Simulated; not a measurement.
# Simulated STM of Pd(111)-(√3×√3)R30°-Mn surface alloy

Aim: Tersoff-Hamann images and vacuum spectra of Pd(111)-(√3×√3)R30°-Mn surface alloy.

Method: plane-wave DFT, LDA, built-in PAW, in the first sound run; inputs show where later runs differ.

Most raw output is cut from this account.

## 1. The structure

The cell holds 12 atoms: 11 Pd and 1 Mn. Cell: a = 4.764 Å, b = 4.764 Å, c = 24.038 Å, α = 90.0°, β = 90.0°, γ = 60.0°. Vacuum lies along c.

## 2. Relaxation

The structure is relaxed first, because levels and dipoles at a surface follow the positions of the outer atoms.

Input file input.yaml:

```yaml
crystal:
  lattice:
    - [4.7642575497, 0.0, 0.0]
    - [2.3821287749, 4.1259680682, 0.0]
    - [0.0, 0.0, 24.0376776414]
  atoms:
    - { symbol: Pd, position: [0.0, 0.0, 0.3536115313] }
    - { symbol: Pd, position: [0.33333333, 0.33333333, 0.3536115313] }
    - { symbol: Pd, position: [0.66666667, 0.66666667, 0.3536115313] }
    - { symbol: Pd, position: [0.0, 0.66666667, 0.4470437081] }
    - { symbol: Pd, position: [0.33333333, 0.0, 0.4470437081] }
    - { symbol: Pd, position: [0.66666667, 0.33333333, 0.4470437081] }
    - { symbol: Pd, position: [0.0, 0.33333333, 0.5404758849] }
    - { symbol: Pd, position: [0.33333333, 0.66666667, 0.5404758849] }
    - { symbol: Pd, position: [0.66666667, 0.0, 0.5404758849] }
    - { symbol: Pd, position: [0.0, 0.0, 0.6339080617] }
    - { symbol: Pd, position: [0.33333333, 0.33333333, 0.6339080617] }
    - { symbol: Mn, position: [0.66666667, 0.66666667, 0.6463884687], spin: 3.5 }
magnetization:
  spin_polarized: true
kpoints:
  mp_grid: { grid: [7, 7, 1] }
hamiltonian:
  xc: lda
scf:
  occupations: { method: fermi_dirac, width: 0.1 }
  convergence: { dr2_threshold: 1.0e-08 }
efield:
  axis: 3
  dipole_correction: true
  ramp_position: 0.97
  ramp_width: 0.06
relax:
  f_tol: 0.015
  max_steps: 90
  constraints: [{ sites: [0, 1, 2, 3, 4, 5] }]
output:
  write_potential: true
  write_density: true
  volumetric_format: npy
```

Launch:

```console
$ dft run input.yaml --threads 8 --pin off --max-ram 12288MiB --backend cpu --events-out ev --progress --plain --runs-dir out
```

Wall time 2.1 min (8 threads of Arm Neoverse V1, shared host); peak memory 2.6 GiB.

Step by step:

```tsv
step	energy less that of the first step (eV)	largest force component (eV/Å)
1	0.0000	1.2307
2	-0.2489	0.9310
3	-0.3898	0.3617
4	-0.4248	0.0506
5	-0.4258	0.0038
```

Forces are held to the 6 operations that the run works with; a distortion that breaks them can't arise in this run.

The atoms that moved most (Å):

```tsv
atom	dx	dy	dz	length
Mn12	0.000	0.000	-0.524	0.524
Pd11	0.000	0.000	-0.128	0.128
Pd10	0.000	0.000	-0.128	0.128
Pd8	0.011	0.000	-0.049	0.050
Pd9	-0.006	-0.010	-0.049	0.050
Pd7	-0.006	0.010	-0.049	0.050
```

This step gave:

```yaml
energy_at_zero_smearing: -79127.1808 eV
total_moment: 4.380 μB
work_function_upper_face: 5.240 eV
work_function_lower_face: 5.643 eV
dipole_along_the_normal: 0.04382 e·Å
step_between_the_vacuum_levels: -0.4034 eV
```

Site moment by atom:

```tsv
atom	site moment (μB)
Pd1	-0.03
Pd2	-0.03
Pd3	-0.04
Pd4	-0.03
Pd5	-0.03
Pd6	-0.03
Pd7	0.09
Pd8	0.09
Pd9	0.09
Pd10	0.08
Pd11	0.08
Mn12	3.84
```

The relaxation took 5 steps and lowered the energy by 0.43 eV; the largest force on the free atoms ends at 0.0038 eV/Å.

The work function of the upper face is 5.24 eV.

## 3. Band densities for the images

This step: plane-wave DFT, LDA, built-in PAW; Tersoff-Hamann images.

In the Tersoff-Hamann model the current follows the density of the states between the Fermi level and the bias, at the tip's place. That density is a faint tail, so the mesh is dense, empty bands are added and converged tightly, and narrow windows give the spectrum.

Input file input.yaml:

```yaml
crystal:
  lattice:
    - [4.7642575497, 0.0, 0.0]
    - [2.3821287749, 4.1259680682, 0.0]
    - [0.0, 0.0, 24.0376776414]
  atoms:
    - { symbol: Pd, position: [0.0, 0.0, 0.3536115313] }
    - { symbol: Pd, position: [0.3333333333, 0.3333333333, 0.3536115313] }
    - { symbol: Pd, position: [0.6666666667, 0.6666666667, 0.3536115313] }
    - { symbol: Pd, position: [1.7e-09, 0.6666666667, 0.4470437081] }
    - { symbol: Pd, position: [0.3333333317, 1.7e-09, 0.4470437081] }
    - { symbol: Pd, position: [0.6666666667, 0.3333333317, 0.4470437081] }
    - { symbol: Pd, position: [-0.0023748733, 0.3357082066, 0.5384554524] }
    - { symbol: Pd, position: [0.3357082066, 0.6666666667, 0.5384554524] }
    - { symbol: Pd, position: [0.6666666667, -0.0023748733, 0.5384554524] }
    - { symbol: Pd, position: [0.0, 0.0, 0.6285845111] }
    - { symbol: Pd, position: [0.3333333333, 0.3333333333, 0.6285845111] }
    - { symbol: Mn, position: [0.6666666667, 0.6666666667, 0.6245912557], spin: 3.5 }
magnetization:
  spin_polarized: true
kpoints:
  mp_grid: { grid: [18, 18, 1] }
hamiltonian:
  xc: lda
scf:
  occupations: { method: fermi_dirac, width: 0.05 }
  convergence: { dr2_threshold: 1.0e-09 }
  n_extra_bands: 25
efield:
  axis: 3
  dipole_correction: true
  ramp_position: 0.97
  ramp_width: 0.06
output:
  band_densities:
    - { e_range: [-0.1, 0] }
    - { e_range: [-0.5, 0] }
    - { e_range: [-1.0, 0] }
    - { e_range: [0, 0.1] }
    - { e_range: [0, 0.5] }
    - { e_range: [0, 1.0] }
    - { e_range: [-2.0, -1.8] }
    - { e_range: [-1.8, -1.6] }
    - { e_range: [-1.6, -1.4] }
    - { e_range: [-1.4, -1.2] }
    - { e_range: [-1.2, -1.0] }
    - { e_range: [-1.0, -0.8] }
    - { e_range: [-0.8, -0.6] }
    - { e_range: [-0.6, -0.4] }
    - { e_range: [-0.4, -0.2] }
    - { e_range: [-0.2, 0.0] }
    - { e_range: [0.0, 0.2] }
    - { e_range: [0.2, 0.4] }
    - { e_range: [0.4, 0.6] }
    - { e_range: [0.6, 0.8] }
    - { e_range: [0.8, 1.0] }
    - { e_range: [1.0, 1.2] }
    - { e_range: [1.2, 1.4] }
    - { e_range: [1.4, 1.6] }
    - { e_range: [1.6, 1.8] }
    - { e_range: [1.8, 2.0] }
  band_residual_tolerance: 0.0001
  dos: { projected: true, e_range: [-5, 4] }
  write_potential: true
  write_density: true
  volumetric_format: npy
```

Run time: 3.3 min. Hardware: 8 threads; peak memory 5.7 GiB.

This step gave:

* energy at zero smearing: -79127.1482 eV
* total moment: 4.242 μB
* work function, upper face: 5.253 eV
* work function, lower face: 5.669 eV
* dipole along the normal: 0.04514 e·Å
* decay constant at -0.1 V: 1.209 Å⁻¹
* decay constant at -0.5 V: 1.247 Å⁻¹
* decay constant at -1 V: 1.283 Å⁻¹
* decay constant at +0.1 V: 1.208 Å⁻¹
* decay constant at +0.5 V: 1.173 Å⁻¹
* decay constant at +1 V: 1.134 Å⁻¹
* step between the vacuum levels: -0.4156 eV

Tip height over the top atom over a1 and a2. Constant current at the density 4.023e-05 e/Å^3, sample bias +0.1 V.

Ten even steps from '_' (2.83 Å) to '@' (3.09 Å):
```
@@@@@@%%##**++==----====++##%%@@
@@@@@@%%##++==--::::::--==++##%%
%%%%%%%%##++==::........::==++##
##%%%%%%##++==::..______..::==**
**##%%####**==--..________..--++
++####%%##**++==::..______..::==
++**##%%%%##**++--::..____..::--
++**%%%%@@%%##**++--::......::--
++**%%@@@@@@%%%%**++==--::::--==
++**##%%@@@@@@@@%%**++++========
****##%%@@@@@@@@%%####****++++++
######%%@@@@@@@@@@%%############
%%%%##%%%%%%@@%%%%%%%%%%%%%%%%%%
@@%%%%%%####%%%%########%%%%@@@@
@@@@%%%%####**********##%%%%@@@@
@@@@@@%%##**++++++++++**##%%@@@@
```
Columns: a1 from 0 to 0.938; rows upwards: a2 from 0 to 0.938.

Tip height over the top atom over a1 and a2. Constant current at the density 5.693e-04 e/Å^3, sample bias +1 V.

Ten even steps from '0' (2.87 Å) to '9' (3.08 Å):
```
9998654333345689
9998654322224568
7887653211112356
6777654210001245
5677654210000134
5677765321000123
5678876432100123
4678887643211123
4678998765332223
5678999876544344
5678999987655555
6678899988766666
7777888888777788
9877777777777899
9987666666667899
9997655544556799
```
Columns: a1 from 0 to 0.938; rows upwards: a2 from 0 to 0.938.

Tip height over the top atom over a1 and a2. Constant current at the density 2.261e-07 e/Å^3, sample bias -0.1 V, tip polarisation 0.4 along the up spin.

Ten even steps from '0' (4.948 Å) to '9' (5.024 Å):
```
9998765444456789
9998764332234678
8998764321113467
7898764310001346
7888865310000235
6788876421000134
5789987542100124
5789998754321124
5789999875433334
6789999987654445
6789999998776666
7889999999887777
8888999999888888
9998888888889999
9998877777788999
9998776555667899
```
Columns: a1 from 0 to 0.938; rows upwards: a2 from 0 to 0.938.

Tip height over the top atom over a1 and a2. Constant current at the density 1.829e-04 e/Å^3, sample bias -0.5 V.

Ten even steps from '0' (2.84 Å) to '9' (3.11 Å):
```
9997654332334679
8987653211123467
7887643210011356
6777643100000235
5677653210000124
4677654310000013
4677775421000013
4678887543110112
4578998764322123
4578999876443333
5578999987655544
6667899987766666
7777788887777777
8877777777677889
9987666655567899
9987654444456789
```
Columns: a1 from 0 to 0.938; rows upwards: a2 from 0 to 0.938.

Density over a1 and a2. Constant height 5 Å over the top atom, sample bias -0.5 V.

Values in units of 1e-6 e/Å³, 16 rows by 16 columns:
```
1.4 1.4 1.3 1.3 1.3 1.2 1.2 1.2 1.2 1.2 1.2 1.2 1.2 1.3 1.3 1.3
1.3 1.3 1.3 1.3 1.3 1.2 1.2 1.2 1.1 1.1 1.1 1.2 1.2 1.2 1.3 1.3
1.3 1.3 1.3 1.3 1.3 1.2 1.2 1.2 1.1 1.1 1.1 1.1 1.2 1.2 1.2 1.3
1.3 1.3 1.3 1.3 1.3 1.2 1.2 1.2 1.1 1.1 1.1 1.1 1.1 1.2 1.2 1.2
1.3 1.3 1.3 1.3 1.3 1.3 1.2 1.2 1.1 1.1 1.1 1.1 1.1 1.1 1.2 1.2
1.2 1.3 1.3 1.3 1.3 1.3 1.2 1.2 1.1 1.1 1.1 1.1 1.1 1.1 1.1 1.2
1.2 1.3 1.3 1.3 1.3 1.3 1.3 1.2 1.2 1.1 1.1 1.1 1.1 1.1 1.1 1.2
1.2 1.3 1.3 1.3 1.3 1.3 1.3 1.3 1.2 1.2 1.1 1.1 1.1 1.1 1.1 1.2
1.2 1.3 1.3 1.3 1.3 1.3 1.3 1.3 1.3 1.2 1.2 1.2 1.2 1.2 1.2 1.2
1.2 1.3 1.3 1.3 1.3 1.4 1.3 1.3 1.3 1.3 1.2 1.2 1.2 1.2 1.2 1.2
1.3 1.3 1.3 1.3 1.3 1.4 1.4 1.3 1.3 1.3 1.3 1.3 1.2 1.2 1.2 1.2
1.3 1.3 1.3 1.3 1.3 1.3 1.3 1.3 1.3 1.3 1.3 1.3 1.3 1.3 1.3 1.3
1.3 1.3 1.3 1.3 1.3 1.3 1.3 1.3 1.3 1.3 1.3 1.3 1.3 1.3 1.3 1.3
1.3 1.3 1.3 1.3 1.3 1.3 1.3 1.3 1.3 1.3 1.3 1.3 1.3 1.3 1.3 1.3
1.4 1.3 1.3 1.3 1.3 1.3 1.3 1.3 1.3 1.3 1.3 1.3 1.3 1.3 1.3 1.4
1.4 1.4 1.3 1.3 1.3 1.3 1.2 1.2 1.2 1.2 1.2 1.3 1.3 1.3 1.3 1.4
```
Columns: a1 from 0 to 0.938; rows upwards: a2 from 0 to 0.938.

The local density of states 4 A over the top atom by energy, zero at the Fermi level; values in e/(Å³ eV):

```tsv
energy (eV)	mean over the cell	over Mn (atom 12)	over Pd (atom 10)
-1.90	9.9e-6	1.1e-5	8.8e-6
-1.70	1.2e-5	1.3e-5	1.1e-5
-1.50	1.4e-5	1.4e-5	1.4e-5
-1.30	1.2e-5	1.2e-5	1.2e-5
-1.10	2.0e-5	2.0e-5	1.9e-5
-0.90	2.4e-5	2.1e-5	2.6e-5
-0.70	2.4e-5	1.9e-5	2.8e-5
-0.50	1.9e-5	1.5e-5	2.3e-5
-0.30	3.5e-5	2.6e-5	4.1e-5
-0.10	3.3e-5	2.7e-5	3.7e-5
-0.05	3.0e-5	2.4e-5	3.3e-5
0.05	3.8e-5	2.9e-5	4.3e-5
0.10	3.1e-5	2.5e-5	3.5e-5
0.30	5.3e-5	4.7e-5	5.7e-5
0.50	5.6e-5	4.9e-5	6.1e-5
0.70	6.0e-5	4.9e-5	6.7e-5
0.90	1.1e-4	8.4e-5	1.2e-4
1.10	9.2e-5	7.6e-5	1.0e-4
1.30	4.8e-5	4.3e-5	5.2e-5
1.50	8.1e-5	8.8e-5	7.9e-5
1.70	8.9e-5	1.1e-4	7.9e-5
1.90	8.1e-5	1.0e-4	7.1e-5
```

Spin polarisation of the vacuum states at 4 A against energy, zero at the Fermi level:

```tsv
energy (eV)	mean over the cell	over Mn (atom 12)	over Pd (atom 10)
-1.90	0.171	0.00541	0.307
-1.70	0.0848	0.194	0.0369
-1.50	0.438	0.455	0.457
-1.30	0.232	0.475	0.131
-1.10	0.0912	0.400	-0.0474
-0.90	0.0442	0.217	-0.00536
-0.70	0.0715	0.116	0.0638
-0.50	-0.00260	0.0985	-0.0238
-0.30	-0.180	-0.162	-0.146
-0.10	-0.232	-0.230	-0.219
-0.05	-0.288	-0.260	-0.288
0.05	-0.318	-0.223	-0.347
0.10	-0.0924	0.0108	-0.125
0.30	-0.0785	-0.0136	-0.106
0.50	-0.285	-0.183	-0.328
0.70	-0.250	-0.104	-0.302
0.90	-0.228	-0.0662	-0.287
1.10	-0.113	0.0784	-0.179
1.30	-0.0514	0.134	-0.115
1.50	0.548	0.352	0.641
1.70	0.310	-0.0125	0.516
1.90	0.171	-0.0706	0.329
```

States from 0 to 0.1 eV. Planar mean of the window's density against height over the top atom:

```tsv
height over the top atom (Å)	planar mean of the window's density (e/Å³)
1.50	9.3e-4
1.75	5.8e-4
2.00	3.6e-4
2.25	2.1e-4
2.50	1.2e-4
2.75	7.1e-5
3.00	4.0e-5
3.25	2.3e-5
3.50	1.2e-5
3.75	6.9e-6
4.00	3.8e-6
4.25	2.0e-6
4.50	1.1e-6
4.75	6.0e-7
5.00	3.2e-7
5.25	1.7e-7
5.50	9.3e-8
5.75	5.0e-8
6.00	2.7e-8
6.25	1.4e-8
6.50	7.8e-9
6.75	4.2e-9
7.00	2.3e-9
```

Projected DOS per atom over height of the atomic layer and energy from the Fermi level. Layers: Pd3 Pd3 Pd3 MnPd2 from below.

Ten even steps from '0' (0.02 states/eV) to '9' (2.61 states/eV), each cell a mean:
```
0000
0000
0000
0000
0003
0004
0002
0002
0000
5642
9876
9557
8557
8667
8548
9779
7998
4553
5665
5654
4783
1792
```
Columns: height of the atomic layer (Å) from 8.5 to 15.1; rows upwards: energy from the Fermi level (eV) from -4.97 to 3.92.

Site moment by atom:

```tsv
atom	site moment (μB)
Pd1	-0.05
Pd2	-0.05
Pd3	-0.07
Pd4	-0.06
Pd5	-0.06
Pd6	-0.06
Pd7	0.09
Pd8	0.09
Pd9	0.09
Pd10	0.08
Pd11	0.08
Mn12	3.84
```

Spin density in the ca plane at fractional y = 0.667, with atoms of Pd and Mn within 0.2 Å of it.

Ten even steps from '0' (-0.1 e/Å³) to '9' (5.8 e/Å³), each cell a mean:
```
00000000000000000000000000000000000000000000
00000000000000000000000000000000000000000000
00000000000000000000000012100000000000000000
00000000000000000000000169400000000000000000
00000000000000000000000169400000000000000000
00000000000000000000000023100000000000000000
00000000000000000000000000000000000000000000
00000000000000000000000000000000000000000000
00000000000000000000000000000000000000000000
00000000000000000000000000000000000000000000
00000000000000000000000000000000000000000000
00000000000000000000000000000000000000000000
00000000000000000000000000000000000000000000
```
Columns run along c (16.0 Å, from fractional 0.25 to 0.91 of the cell), rows up along a (4.8 Å). Atoms in or near the plane, at fractional coordinates: Pd at (0.35, 0.67), Pd at (0.45, 0.00), Pd at (0.54, 0.34), Mn at (0.62, 0.67).

Band density in the ca plane at fractional y = 0.667, with atoms of Pd and Mn within 0.2 Å of it.

Ten steps, logarithmic in the rise over the least value, from '0' (0.00 Å⁻³) to '9' (0.19 Å⁻³), each cell a mean:
```
00000111113799873001000011110000000000000000
00011345421588641011000123211000000000000000
00013578741244310011100256521000000000000000
00124789862011100000000379621000000000000000
00124799862000000001100379621000000000000000
00024688641011100123321367421000000000000000
00012455420011101356741133210000000000000000
00001122100001102688863111110000000000000000
00000011000000002689973100000000000000000000
00000111100123311578763100111000000000000000
00000111101356641356431000111000000000000000
00000011102579963123210000111000000000000000
00000011013799974100000001111000000000000000
```
Columns run along c (16.0 Å, from fractional 0.25 to 0.91 of the cell), rows up along a (4.8 Å). Atoms in or near the plane, at fractional coordinates: Pd at (0.35, 0.67), Pd at (0.45, 0.00), Pd at (0.54, 0.34), Mn at (0.62, 0.67).

Band density in the ca plane at fractional y = 0.667, with atoms of Pd and Mn within 0.2 Å of it.

Values in units of 1e-1 Å⁻³, 7 rows by 16 columns, each cell a mean:
```
0.0 0.1 0.4 0.2 4.0 2.5 0.1 0.0 0.1 0.2 0.1 0.0 0.0 0.0 0.0 0.0
0.0 0.7 4.4 1.6 0.4 0.2 0.0 0.1 0.5 2.0 0.1 0.0 0.0 0.0 0.0 0.0
0.0 1.1 6.8 2.7 0.0 0.0 0.1 0.1 1.0 3.4 0.1 0.0 0.0 0.0 0.0 0.0
0.0 0.3 1.2 0.3 0.1 0.1 1.1 1.9 0.2 0.3 0.1 0.0 0.0 0.0 0.0 0.0
0.0 0.1 0.1 0.0 0.0 0.1 3.2 4.7 0.2 0.1 0.0 0.0 0.0 0.0 0.0 0.0
0.0 0.1 0.1 0.1 0.8 0.8 1.0 1.9 0.1 0.1 0.1 0.0 0.0 0.0 0.0 0.0
0.0 0.1 0.1 0.1 4.4 4.0 0.1 0.1 0.0 0.1 0.1 0.0 0.0 0.0 0.0 0.0
```
Columns run along c (16.0 Å, from fractional 0.25 to 0.91 of the cell), rows up along a (4.8 Å). Atoms in or near the plane, at fractional coordinates: Pd at (0.35, 0.67), Pd at (0.45, 0.00), Pd at (0.54, 0.34), Mn at (0.62, 0.67).

By hand: a state at energy E under a flat barrier decays with κ = 0.512 √(barrier in eV) Å⁻¹. For the window at +0.1 V the mean barrier is 5.25 − (+0.05) = 5.20 eV, so κ = 1.17 Å⁻¹ for states at the zone centre; the fit gives 1.21 Å⁻¹. It is larger, as for states with momentum along the surface, which decay faster.

Over the biases and setpoints the corrugation runs from 0.072 to 0.27 Å.

(Part 1 of 2 ends here.)

[Logs are printed without paths, hosts, clocks, repeated set-up lines and the standing remarks that a program may print on its own settings, such as how far it seeks lower states.]

[Hosts, paths, dates, database ids (printed as entryN), source tags and the programs' standing remarks are cut or masked in the printed files.]
